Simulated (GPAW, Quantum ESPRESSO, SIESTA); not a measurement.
## bcc Mo: electronic free energy of the static lattice less the lowest against volume, fitted and tested on a withheld row

System: bcc Mo, 1 Mo in the cell, space group Im-3m.

Method: Kohn-Sham DFT, PBE, GBRV 1.5 ultrasoft pseudopotentials, plane waves (Quantum ESPRESSO 7.5). Settings shared by all rows: setting pp gbrv-pbe-1.5, setting xc PBE, setting ecut 45, setting ecutrho 270, setting stress on, setting alpha 0.3, setting mix plain, setting width 0.1, setting sym 1, setting ε 1.00e-8, setting k (14, 14, 14), 14×14×14 k-mesh.

Each row is one run; the cell is scaled evenly and the fractional positions agree within 0.0002.

The table, with one value held back (times on 2 MPI ranks of Arm Neoverse V2, shared host):

```csv
volume (Å³/atom),electronic free energy of the static lattice less the lowest (meV/atom),time
14.515,97.62,4.2 s
14.831,?,4.2 s
15.146,23.55,4.2 s
15.462,6.06,4.5 s
15.777,0.00,4.5 s
16.093,4.26,4.7 s
16.408,17.80,5.6 s
16.724,39.62,5.6 s
17.04,69.06,4.8 s
```

Fit the rows given and predict the electronic free energy of the static lattice less the lowest at volume = 14.831 Å³/atom.

**Law.** Energy against volume follows the Birch–Murnaghan form, which is a polynomial in the Eulerian strain: third order, a cubic in t = (V/15.777)^(−2/3) − 1. In symbols, E = c0 + c1 t + c2 t² + c3 t³, with electronic free energy of the static lattice less the lowest in meV/atom.

**Fit.** Least squares on 8 rows gives c0 = 0.043627, c1 = 55.1779, c2 = 28778.3 and c3 = 2272.71.

```csv
volume (Å³/atom),t,computed,fit,computed − fit
14.515,0.057154,97.62,97.628,-0.008
15.146,0.027585,23.55,23.511,0.039
15.462,0.013536,6.06,6.069,-0.009
15.777,0,0.00,0.044,-0.044
16.093,-0.013134,4.26,4.278,-0.018
16.408,-0.025805,17.80,17.744,0.056
16.724,-0.038116,39.62,39.624,-0.004
17.04,-0.050045,69.06,69.072,-0.012
```

The slope vanishes at t = -9.59e-4, so the minimum lies at V = 15.777 × (1 + t)^(−3/2) = 15.8 Å³/atom. There B = V d²E/dV² = (4/9)(1 + t)² (d²E/dt²) / V = 259 GPa.

**Prediction.** At volume = 14.831 Å³/atom, t = 0.042084, so the law predicts 53.503 meV/atom. The computed value is 53.62 meV/atom, 0.117 above the prediction. The row lies between fitted rows, so this is an interpolation. The miss is 3.9 times the rms residual of the fit, 0.030.

[Logs are printed without paths, hosts, clocks, repeated set-up lines and the standing remarks that a program may print on its own settings, such as how far it seeks lower states.]

[Hosts, paths, dates, database ids (printed as entryN), source tags and the programs' standing remarks are cut or masked in the printed files.]
